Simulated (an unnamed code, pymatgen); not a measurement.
**InMoS4: calculated diffraction lines**

Space group Cmmm (no. 65), a = 8.2898 Å, b = 8.6969 Å, c = 3.6794 Å.

| site | atom | x | y | z |
| --- | --- | --- | --- | --- |
| 2b | In | 1/2 | 0 | 0 |
| 2d | Mo | 0 | 0 | 1/2 |
| 4i | S | 1/2 | 0.3186 | 0 |
| 4h | S | 0.7120 | 0 | 1/2 |

A made-up structure: cell and coordinates come from a PBE relaxation of a made-up starting structure.

Give the powder pattern for neutrons of λ = 1.909 Å (absorption by In left out), 2θ from 0° to 70° (the 25 strongest lines; no thermal factor).

| 2θ (°) | d (Å) | I | hkl |
| --- | --- | --- | --- |
| 18.306 | 6.0005 | 16.8 | 110 |
| 25.360 | 4.3485 | 53.7 | 020 |
| 26.628 | 4.1449 | 39.1 | 200 |
| 30.071 | 3.6794 | 1.7 | 001 |
| 35.432 | 3.1367 | 35.0 | 111 |
| 37.101 | 3.0003 | 1.3 | 220 |
| 39.732 | 2.8088 | 41.4 | 021 |
| 40.593 | 2.7517 | 18.0 | 201 |
| 40.829 | 2.7365 | 4.7 | 130 |
| 42.501 | 2.6335 | 19.4 | 310 |
| 48.472 | 2.3252 | 0.7 | 221 |
| 51.532 | 2.1958 | 80.9 | 131 |
| 52.081 | 2.1742 | 21.8 | 040 |
| 52.938 | 2.1415 | 51.4 | 311 |
| 54.848 | 2.0724 | 32.1 | 400 |
| 59.437 | 1.9254 | 3.4 | 240 |
| 61.318 | 1.8718 | 11.7 | 041 |
| 61.354 | 1.8708 | 14.9 | 420 |
| 62.508 | 1.8397 | 33.1 | 002 |
| 65.731 | 1.7589 | 3.4 | 112 |
| 65.798 | 1.7573 | 100.0 | 331 |
| 68.209 | 1.7023 | 4.4 | 150 |
| 68.576 | 1.6943 | 19.3 | 022 |
| 69.172 | 1.6815 | 15.2 | 202 |
| 69.831 | 1.6676 | 21.5 | 421 |

The strongest lines are 331 at 65.80°, 131 at 51.53° and 020 at 25.36°. Calculated with pymatgen: kinematic powder neutron diffraction, constant wavelength, bound coherent scattering lengths of natural elements, Lorentz factor 1/(sin² θ cos θ), nuclear scattering alone.

Intensity goes as |F|² × multiplicity × Lorentz factor, with F = Σ b exp(−B s²) × Σ exp 2πi(hx + ky + lz) over the elements, s = sin θ/λ (b in fm):

| hkl | s (Å⁻¹) | In: b·T × phase sum | Mo: b·T × phase sum | S: b·T × phase sum | abs F | m | L | I |
| --- | --- | --- | --- | --- | --- | --- | --- | --- |
| 331 | 0.285 | 4.07 × (-2.00) | 6.71 × (-2.00) | 2.85 × (-6.47) | 40.0 | 8 | 4.0 | 100.0 |
| 001 | 0.136 | 4.07 × (2.00) | 6.71 × (-2.00) | 2.85 × (0.00) | 5.3 | 2 | 15.4 | 1.7 |
| 131 | 0.228 | 4.07 × (-2.00) | 6.71 × (-2.00) | 2.85 × (-2.90) | 29.8 | 8 | 5.9 | 80.9 |

For 331, |F| is 90 % of what all atoms in phase would give; for 001 it is 12 %.

Measured cost of the runs behind these results (InMoS4), all on 4 threads of Intel Xeon Platinum 8488C (Sapphire Rapids), shared host:

| program | run | level | atoms | k-mesh | cutoff | wall time |
| --- | --- | --- | --- | --- | --- | --- |
| pymatgen | neutron powder pattern | – | – | – | – | 1.2 s |
| unnamed code | cell relaxation | PBE | 6 | 5×5×8 | 420 eV | 20 s |

[A formula made up here can match a known compound.]
